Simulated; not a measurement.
# 1T-BiSBr monolayer in a perpendicular field, part 2 of 4

Wanted: the out-of-plane response of the 1T-BiSBr monolayer. A positive field points along +c.

Plane-wave DFT, LDA, built-in PAW (set soft_1); PAW set soft_1 (the session's first sound run).

So far. Step 2 (Relaxation): The lattice constant a goes from 4.156 to 3.989 Å.

## Step 3: Atoms held, field 0

A sawtooth potential applies the field, turning back in the middle of the vacuum. With the dipole correction the typed value is the field outside the slab. The induced dipole is small, so the SCF threshold is tight.

The cell differs from the one that the last finished run ended in (c 36.800 → 21.334 Å).

The input, input.yaml:

```yaml
crystal:
  lattice:
    - [3.9892162912, 0.0, 0.0]
    - [-1.9946081456, 3.4547626493, 0.0]
    - [0.0, 0.0, 21.3338671337]
  atoms:
    - { symbol: Br, position: [0.6666666667, 0.3333333333, 0.4218644442] }
    - { symbol: Bi, position: [0.0, 0.0, 0.5122412988] }
    - { symbol: S, position: [0.3333333333, 0.6666666667, 0.5781355558] }
kpoints:
  mp_grid: { grid: [12, 12, 1] }
  band_path:
    path: [[0, 0, 0], [0.5, 0, 0], [0.33333333, 0.33333333, 0], [0, 0, 0]]
    npoints: 16
hamiltonian:
  xc: lda
  pseudopotentials: { kind: paw, paw: { folder: soft_1 }, xc_functional: pbe }
scf:
  occupations: { method: fermi_dirac, width: 0.05 }
  convergence: { dr2_threshold: 1.0e-10 }
efield:
  axis: 3
  dipole_correction: true
  ramp_position: 0.97
  ramp_width: 0.06
  amplitude: 0
output:
  dos: { projected: true, e_range: [-6, 5] }
  bader: true
  write_potential: true
  write_density: true
  volumetric_format: npy
  elf: true
```

Launch:

```sh
$ dft run input.yaml --threads 4 --pin off --max-ram 6144MiB --backend cpu --events-out ev --progress --plain --runs-dir out
```

Numbers of over 12 decimals in the logs are rounded to 6 here.

Log:

```text
[...]
Crystal: 3 atoms, lattice volume = 294.019 Å³
Basis set: ecut = 420 eV, 5795 PW (Γ)
Bands: 18, of which v1, the nominal top of the filled ones, is band 14 counted from 1 (13 counted from 0)
Symmetry: 6 space group operations
[...]
k-points: 19 of 144 (time reversal used)
[...]
SCF iter   1: F=—  HF=-15653.273276 eV  |F-HF|=—  |Δ(HF+E_count)|=         —  Δρ=1.84e-2  dr2=2.51e0  ethr=3.10e-3  p=0.000 e·Å  D=2.47e-8 V/Å  ΔV_dip=-0.00 eV  dr2_dipole=2.01e-2  V_vac-E_F(+/−)=5.71/5.71 eV  ⟨swp⟩=9.3  Hψ=2497  notcnv=0
efield: sawtooth ramp at fractional position 0.9700 (set: `efield.ramp_position`, or a place that a band, a saddle search or an elastic batch's reference lends), width 0.0600; the density the first Hamiltonian is built on has a dipole p = 0.000 e·Å; the dipole correction subtracts the counter field D = 2.47e-8 V/Å, which shifts the + side's vacuum level by -0.00 eV against the − side's; the planar-averaged density in the ramp window peaks in size at 1.0e-6 e/Å³
[...]
SCF iter   2: F=—  HF=-15652.786829 eV  |F-HF|=—  |Δ(HF+E_count)|=   4.86e-1  Δρ=9.82e-3  dr2=1.25e0  ethr=3.10e-3  p=-0.071 e·Å  D=-4.39e-2 V/Å  ΔV_dip=0.94 eV  dr2_dipole=2.11e-1  V_vac-E_F(+/−)=6.41/5.48 eV  ⟨swp⟩=3.2  Hψ=823  notcnv=0
[...]
SCF iter  11: F=-15652.620224 eV  HF=-15652.620224 eV  |F-HF|=1.46e-11  |Δ(HF+E_count)|=  1.22e-10  Δρ=7.02e-8  dr2=2.41e-11  ethr=1.00e-12  p=-0.004 e·Å  D=-2.38e-3 V/Å  ΔV_dip=0.05 eV  dr2_dipole=6.45e-13  V_vac-E_F(+/−)=5.80/5.75 eV  ⟨swp⟩=4.9  Hψ=1422  notcnv=0
SCF 1 converged in 11 iterations: F = -15652.620224 eV  dr2 = 2.41e-11
[...]
NSCF: frozen V_eff on 49 k-points
efield: sawtooth ramp at fractional position 0.9700 (kept from the solve that this one continues, or follows in the run), width 0.0600; the density the first Hamiltonian is built on has a dipole p = -0.004 e·Å; the dipole correction subtracts the counter field D = -2.38e-3 V/Å, which shifts the + side's vacuum level by +0.05 eV against the − side's; the planar-averaged density in the ramp window peaks in size at 9.7e-7 e/Å³
[...]
SCF converged after 11 iterations
Free energy (F): -15652.620224 eV
[...]
Internal energy: -15652.620224 eV  (E = F + TS)
E sigma→0 (E₀):  -15652.620224 eV
Fermi energy:    -2.232646 eV
Dipole field:    D = -0.002385 V/Å  (p = -0.003876 e·Å, saw-weighted, corrected)
Work function:   Φ+ = 5.7973 eV   Φ− = 5.7464 eV
Levels:          The Fermi level and band energies are counted from a zero that moves with the ramp; work functions are not
[...]
--- Band table (eV; the first three rows and the last of 19) ---
  k-point 0: bands = [... 10 lower, -4.5752, -4.1200, -4.1200, -3.5980, -1.4576, -0.0239, -0.0239, 2.9248]
  k-point 1: bands = [... 10 lower, -4.7169, -4.3772, -4.1044, -3.3407, -1.1577, -0.1031, 0.0939, 3.0818]
  k-point 2: bands = [... 10 lower, -5.0229, -4.5599, -4.1185, -3.1713, -0.8006, 0.1233, 0.3756, 3.2632]
  k-point 18: bands = [... 10 lower, -6.5446, -4.7176, -4.4955, -3.5077, 0.4759, 0.8281, 1.4117, 4.6159]
--- Bader charges: 3 sites ---
  site symbol  charge [e]  shift [e]
     0     Br     -0.4946     0.0000
     1     Bi      1.2335     0.0000
     2      S     -0.7389     0.0000
  estimated error of the sums over rays = 3.1e-4 e
```

Run time: 8.6 s. Hardware: 4 threads of Arm Neoverse V2, shared host; peak memory 0.53 GiB.

Reading the cycles: dr2 is the Hartree energy of the density residual (eV), the measure of convergence; HF is the Harris–Foulkes estimate of the energy, which meets the free energy F at convergence.

Numbers from this step:

- dipole along the normal: -0.003876 e·Å
- gap along the path: 1.674 eV
- smallest direct gap along the path: 2.136 eV
- step between the vacuum levels: 0.05089 eV
- ionisation energy, upper face: 6.696 eV
- electron affinity, upper face: 5.022 eV
- ionisation energy, lower face: 6.645 eV
- gap, the smaller of path and mesh: 1.674 eV

Running mean over a fixed 2.5 Å (it still follows the layers) of the planar mean; the ramp of the sawtooth is left out. Table of electron's electrostatic potential energy less the Fermi level by z:

```csv
z (Å),electron's electrostatic potential energy less the Fermi level (eV)
3.0,5.75
3.5,5.75
4.0,5.75
4.5,5.75
5.0,5.75
5.5,5.74
6.0,5.73
6.5,5.65
7.0,5.26
7.5,3.78
8.0,1.49
8.5,-0.275
9.0,-1.76
9.5,-4.09
10.0,-5.85
10.5,-6.22
11.0,-6.66
11.5,-6.99
12.0,-5.23
12.5,-2.21
13.0,0.436
13.5,2.70
14.0,4.60
14.5,5.53
15.0,5.74
15.5,5.79
16.0,5.79
16.5,5.80
17.0,5.80
17.5,5.80
18.0,5.80
```

The density of states has structure finer than the step of the table below, so its rows give means over 0.25 eV, whole bins alone (the curve runs from -6 to 2.77 eV). Peaks (eV: height): -5.010: 6.77, -3.600: 6.65, -2.530: 7.40, -2.310: 15.8, -2.110: 17.0, -1.260: 5.84, 2.130: 3.37.

Density of states against energy, zero at the Fermi level of the run, which the smearing sets inside the gap; means over each step:

```csv
energy (eV),density of states (states/eV a cell)
-5.50,0
-5.25,0.691
-5.00,2.99
-4.75,1.39
-4.50,2.37
-4.25,2.00
-4.00,2.31
-3.75,3.19
-3.50,3.50
-3.25,2.00
-3.00,1.54
-2.75,1.44
-2.50,4.46
-2.25,7.20
-2.00,5.06
-1.75,0.548
-1.50,1.64
-1.25,3.28
-1.00,2.16
-0.75,0
-0.50,0
-0.25,0
0.00,0
0.25,0
0.50,0
0.75,0.0192
1.00,0.195
1.25,0.333
1.50,0.806
1.75,2.48
2.00,1.49
2.25,2.29
2.50,2.35
```

Projected DOS per atom over height of the atomic layer and energy from the Fermi level. Layers: Br Bi S from below.

Ten even steps from '0' (0.00 states/eV) to '9' (3.61 states/eV), each cell a mean:
```
041
031
031
010
000
000
000
000
000
103
213
101
908
503
201
312
322
211
111
222
000
000
```
Columns: height of the atomic layer (Å) from 9 to 12.3 (not evenly spaced); rows upwards: energy from the Fermi level (eV) from -5.96 to 2.77.

Electronic bands along the path, in eV, zero at the Fermi level of the run, which the smearing sets inside the gap:

```csv
point,band 11,band 12,band 13,band 14,band 15,band 16,band 17,band 18
Γ,-2.34,-1.89,-1.89,-1.37,0.78,2.21,2.21,5.16
halfway,-3.12,-2.30,-1.95,-1.13,1.57,2.91,2.93,5.45
M,-3.65,-2.34,-2.09,-1.75,1.67,3.24,3.37,4.96
halfway,-3.73,-2.44,-2.27,-1.38,2.40,2.93,3.48,5.60
K,-4.31,-2.48,-2.26,-1.27,2.71,3.06,3.64,6.85
halfway,-2.93,-2.48,-2.12,-0.99,2.16,2.50,3.11,5.69
Γ,-2.34,-1.89,-1.89,-1.37,0.78,2.21,2.21,5.16
```

The electronic bands as a text plot (rows in eV, shown from -5.2 to 5.0 only):

```
    4.7 |                    +
    4.3 |
    3.9 |
    3.5 |             +++++++++++++++++++++++++++
    3.0 |          +++++++++++++++++++++++++++++ ++++++++
    2.6 |    ++++++                 ++++++++++++++++++   ++++
    2.2 |+++++++                 +++               ++++++++++++++
    1.8 |          ++++++++++++++                      +++
    1.4 |    ++++++                                       +++
    0.9 |++++                                                ++++
    0.5 |
    0.1 |
   -0.3 |
   -0.8 |    ****                                     ******
   -1.2 |****    *****             *******************      *****
   -1.6 |             *************
   -2.0 |*************************        ***********************
   -2.5 |********************************************************
   -2.9 |***   ****                                ****** *******
   -3.3 |   ***  ********                       ***      ****
   -3.7 |      **    *****************       ***      ****
   -4.2 |        ***            ****  *******      ****
   -4.6 |           **              ***** **********
   -5.0 |             **************************
         Γ                   M           K                      Γ
```

Electrostatic potential energy in the ca plane at fractional y = 0.000, with atoms of Bi within 0.2 Å of it. With pseudopotentials it is smooth inside the atoms' cores, unlike the true potential.

Values in eV, 6 rows by 16 columns, each cell a mean:
```
  4   4   4   4   4   3   3  -1 -30 -38  -6   3   3   4   4   4
  4   4   4   4   4   3   2   0  -9 -13  -1   3   3   4   4   4
  4   4   4   4   4   3   1  -1   0  -1  -1   2   3   4   4   4
  4   4   4   4   4   3   1  -1  -1  -2  -1   2   3   4   4   4
  4   4   4   4   4   3   3   0 -16 -22  -2   3   3   4   4   4
  4   4   4   4   4   3   3  -1 -33 -39  -8   2   3   4   4   4
```
Columns run along c (16.0 Å, from fractional 0.09 to 0.84 of the cell; values clipped at the 3rd and 97th percentile), rows up along a (4.0 Å). Atoms in or near the plane, at fractional coordinates: Bi at (0.51, 0.00).

Valence density in the ca plane at fractional y = 0.000, with atoms of Bi within 0.2 Å of it. It is the smooth field of the valence electrons, not physical close to the nuclei.

Ten steps, logarithmic in the rise over the least value, from '0' (0.0 e/Å³) to '9' (7.7 e/Å³), each cell a mean:
```
00000000000000000000125799863100000000000000
00000000000000000001123577642100000000000000
00000000000000000112222344332210000000000000
00000000000000000123322222222221000000000000
00000000000000000123322111223321000000000000
00000000000000000123322111223321000000000000
00000000000000000122222223322211000000000000
00000000000000000011123455432110000000000000
00000000000000000000124788752100000000000000
00000000000000000000125899863100000000000000
```
Columns run along c (16.0 Å, from fractional 0.09 to 0.84 of the cell), rows up along a (4.0 Å). Atoms in or near the plane, at fractional coordinates: Bi at (0.51, 0.00).

ELF in the ca plane at fractional y = 0.000, with atoms of Bi within 0.2 Å of it. It is the smooth field of the valence electrons, not physical close to the nuclei.

Ten even steps from '0' (0.00) to '9' (0.80), each cell a mean:
```
00000000000000000000135422343100000000000000
00000000000000000011124544442210000000000000
00000000000000002456432344334443100000000000
00000000000000024789863122357876420000000000
00000000000000135899984101478987521000000000
00000000000000125799974112468887521000000000
00000000000000013578742233346664210000000000
00000000000000001233223555433321000000000000
00000000000000000000125532443100000000000000
00000000000000000000135322253100000000000000
```
Columns run along c (16.0 Å, from fractional 0.09 to 0.84 of the cell), rows up along a (4.0 Å). Atoms in or near the plane, at fractional coordinates: Bi at (0.51, 0.00).

The gap is 1.67 eV, with the valence edge 6.70 eV and the conduction edge 5.02 eV under the upper vacuum level. Spin-orbit coupling, left out in this run, matters for the bands of elements this heavy.

## Step 4: Single point, field 0.05 V/Å

input.yaml, as its differences from that of step 3:

```diff
@@ -25,6 +25,4 @@
   ramp_width: 0.06
-  amplitude: 0
+  amplitude: 0.05
 output:
-  dos: { projected: true, e_range: [-6, 5] }
-  bader: true
   write_potential: true
@@ -32,2 +30 @@
   volumetric_format: npy
-  elf: true
```

Log:

```text
[...]
Crystal: 3 atoms, lattice volume = 294.019 Å³
Basis set: ecut = 420 eV, 5795 PW (Γ)
Bands: 18, of which v1, the nominal top of the filled ones, is band 14 counted from 1 (13 counted from 0)
Symmetry: 6 space group operations
[...]
k-points: 19 of 144 (time reversal used)
[...]
--- Band table (eV; the first three rows and the last of 19) ---
  k-point 0: bands = [... 10 lower, -4.5758, -4.1203, -4.1203, -3.5894, -1.4584, -0.0217, -0.0217, 2.8525]
  k-point 1: bands = [... 10 lower, -4.7171, -4.3775, -4.1052, -3.3348, -1.1577, -0.1013, 0.0961, 2.9850]
  k-point 2: bands = [... 10 lower, -5.0226, -4.5581, -4.1199, -3.1676, -0.7994, 0.1246, 0.3778, 3.2104]
  k-point 18: bands = [... 10 lower, -6.5458, -4.7214, -4.4930, -3.5076, 0.4782, 0.8302, 1.4133, 4.6324]
[key lines of the parts left out:]
SCF converged after 11 iterations
Free energy (F): -15652.620511 eV
Fermi energy:    -2.231350 eV
Dipole field:    D = 0.009442 V/Å  (p = 0.015342 e·Å, saw-weighted, corrected)
```

Wall time 5 s (4 threads); peak memory 0.49 GiB; 19 s of CPU time.

The dipole is 0.0153 e·Å, 0.0192 e·Å from its value without field, and the gap 1.670 eV.

## Step 5: Single point, field -0.05 V/Å

input.yaml, as its differences from that of step 4:

```diff
@@ -25,3 +25,3 @@
   ramp_width: 0.06
-  amplitude: 0.05
+  amplitude: -0.05
 output:
```

Log:

```text
[...]
Crystal: 3 atoms, lattice volume = 294.019 Å³
Basis set: ecut = 420 eV, 5795 PW (Γ)
Bands: 18, of which v1, the nominal top of the filled ones, is band 14 counted from 1 (13 counted from 0)
Symmetry: 6 space group operations
[...]
k-points: 19 of 144 (time reversal used)
[...]
--- Band table (eV; the first three rows and the last of 19) ---
  k-point 0: bands = [... 10 lower, -4.5748, -4.1198, -4.1198, -3.6068, -1.4571, -0.0262, -0.0262, 2.9045]
  k-point 1: bands = [... 10 lower, -4.7169, -4.3770, -4.1038, -3.3467, -1.1579, -0.1051, 0.0915, 3.0340]
  k-point 2: bands = [... 10 lower, -5.0235, -4.5619, -4.1173, -3.1751, -0.8022, 0.1216, 0.3733, 3.2097]
  k-point 18: bands = [... 10 lower, -6.5437, -4.7139, -4.4981, -3.5080, 0.4734, 0.8258, 1.4099, 4.5979]
[key lines of the parts left out:]
SCF converged after 11 iterations
Free energy (F): -15652.620899 eV
Fermi energy:    -2.234128 eV
Dipole field:    D = -0.014215 V/Å  (p = -0.023097 e·Å, saw-weighted, corrected)
```

Wall time 5 s (4 threads); peak memory 0.49 GiB; 19 s of CPU time.

The dipole is -0.0231 e·Å, -0.0192 e·Å from its value without field, and the gap 1.678 eV.

## Step 6: Atoms held, field 0.1 V/Å

input.yaml, as its differences from that of step 5:

```diff
@@ -23,5 +23,5 @@
   dipole_correction: true
-  ramp_position: 0.97
-  ramp_width: 0.06
-  amplitude: -0.05
+  ramp_position: 0.9414
+  ramp_width: 0.1102
+  amplitude: 0.1
 output:
```

Log:

```text
[...]
Crystal: 3 atoms, lattice volume = 294.019 Å³
Basis set: ecut = 420 eV, 5795 PW (Γ)
Bands: 18, of which v1, the nominal top of the filled ones, is band 14 counted from 1 (13 counted from 0)
Symmetry: 6 space group operations
[...]
k-points: 19 of 144 (time reversal used)
[...]
--- Band table (eV; the first three rows and the last of 19) ---
  k-point 0: bands = [... 10 lower, -4.5709, -4.1148, -4.1148, -3.5751, -1.4535, -0.0139, -0.0139, 2.7527]
  k-point 1: bands = [... 10 lower, -4.7117, -4.3719, -4.1002, -3.3231, -1.1520, -0.0939, 0.1039, 2.8728]
  k-point 2: bands = [... 10 lower, -5.0167, -4.5506, -4.1155, -3.1582, -0.7924, 0.1316, 0.3856, 3.1114]
  k-point 18: bands = [... 10 lower, -6.5413, -4.7196, -4.4849, -3.5018, 0.4862, 0.8378, 1.4206, 4.6532]
[key lines of the parts left out:]
SCF converged after 11 iterations
Free energy (F): -15652.621759 eV
Fermi energy:    -2.224363 eV
Dipole field:    D = 0.021267 V/Å  (p = 0.034555 e·Å, saw-weighted, corrected)
```

Run time: 5 s. Hardware: 4 threads; peak memory 0.49 GiB; 19 s of CPU time.

The dipole is 0.0346 e·Å, 0.0384 e·Å from its value without field, and the gap 1.665 eV.

## Step 7: Single point, field 0.2 V/Å

input.yaml, as its differences from that of step 6:

```diff
@@ -25,3 +25,3 @@
   ramp_width: 0.1102
-  amplitude: 0.1
+  amplitude: 0.2
 output:
```

Log:

```text
[...]
Crystal: 3 atoms, lattice volume = 294.019 Å³
Basis set: ecut = 420 eV, 5795 PW (Γ)
Bands: 18, of which v1, the nominal top of the filled ones, is band 14 counted from 1 (13 counted from 0)
Symmetry: 6 space group operations
[...]
k-points: 19 of 144 (time reversal used)
[...]
--- Band table (eV; the first three rows and the last of 19) ---
  k-point 0: bands = [... 10 lower, -4.5680, -4.1102, -4.1102, -3.5531, -1.4504, -0.0048, -0.0048, 2.4954]
  k-point 1: bands = [... 10 lower, -4.7078, -4.3672, -4.0966, -3.3065, -1.1474, -0.0859, 0.1130, 2.6019]
  k-point 2: bands = [... 10 lower, -5.0116, -4.5423, -4.1132, -3.1459, -0.7853, 0.1386, 0.3947, 2.8524]
  k-point 18: bands = [... 10 lower, -6.5391, -4.7226, -4.4752, -3.4968, 0.4954, 0.8465, 1.4286, 4.6835]
[key lines of the parts left out:]
SCF converged after 11 iterations
Free energy (F): -15652.627135 eV
Fermi energy:    -2.217007 eV
Dipole field:    D = 0.044915 V/Å  (p = 0.072980 e·Å, saw-weighted, corrected)
```

Elapsed: 5 s, on 4 threads; peak memory 0.5 GiB; 19 s of CPU time.

The dipole is 0.0730 e·Å, 0.0769 e·Å from its value without field, and the gap 1.657 eV.

## Step 8: Atoms held, field 0.3 V/Å

input.yaml, as its differences from that of step 7:

```diff
@@ -23,6 +23,8 @@
   dipole_correction: true
-  ramp_position: 0.9414
-  ramp_width: 0.1102
-  amplitude: 0.2
+  ramp_position: 0.938
+  ramp_width: 0.1169
+  amplitude: 0.3
 output:
+  dos: { projected: true, e_range: [-6, 5] }
+  bader: true
   write_potential: true
@@ -30 +32,2 @@
   volumetric_format: npy
+  elf: true
```

Log:

```text
[...]
Crystal: 3 atoms, lattice volume = 294.019 Å³
Basis set: ecut = 420 eV, 5795 PW (Γ)
Bands: 18, of which v1, the nominal top of the filled ones, is band 14 counted from 1 (13 counted from 0)
Symmetry: 6 space group operations
[...]
k-points: 19 of 144 (time reversal used)
[...]
k-point 2: bands = [... 10 lower, -5.0073, -4.5344, -4.1112, -3.1341, -0.7789, 0.1448, 0.4033, 2.5329]
  k-point 18: bands = [... 10 lower, -6.5376, -4.7260, -4.4659, -3.4923, 0.5039, 0.8545, 1.4360, 4.7059]
--- Bader charges: 3 sites ---
  site symbol  charge [e]  shift [e]
     0     Br     -0.5107     0.0000
     1     Bi      1.2300     0.0000
     2      S     -0.7193     0.0000
  estimated error of the sums over rays = 2.9e-4 e
[key lines of the parts left out:]
SCF converged after 11 iterations
Free energy (F): -15652.636355 eV
Fermi energy:    -2.210161 eV
Dipole field:    D = 0.068560 V/Å  (p = 0.111400 e·Å, saw-weighted, corrected)
```

Run time: 8.6 s. Hardware: 4 threads; peak memory 0.51 GiB; 33 s of CPU time.

The dipole is 0.111 e·Å, 0.115 e·Å from its value without field, and the gap 1.648 eV.

(Continued in part 3 of 4.)

[Logs are printed without paths, hosts, clocks, repeated set-up lines and the standing remarks that a program may print on its own settings, such as how far it seeks lower states.]

[Hosts, paths, dates, database ids (printed as entryN), source tags and the programs' standing remarks are cut or masked in the printed files.]

[Maps of the electrostatic potential energy from the program leave out the sawtooth potential of an applied field or a dipole correction, so their vacuum need not be flat; planar profiles and work functions include it.]

[The density of states shown here was stored with 400 of the rows of the run's finer table, so its peaks can read low, often by over a quarter, or be missed, and its means over a window can be off by a tenth or more.]
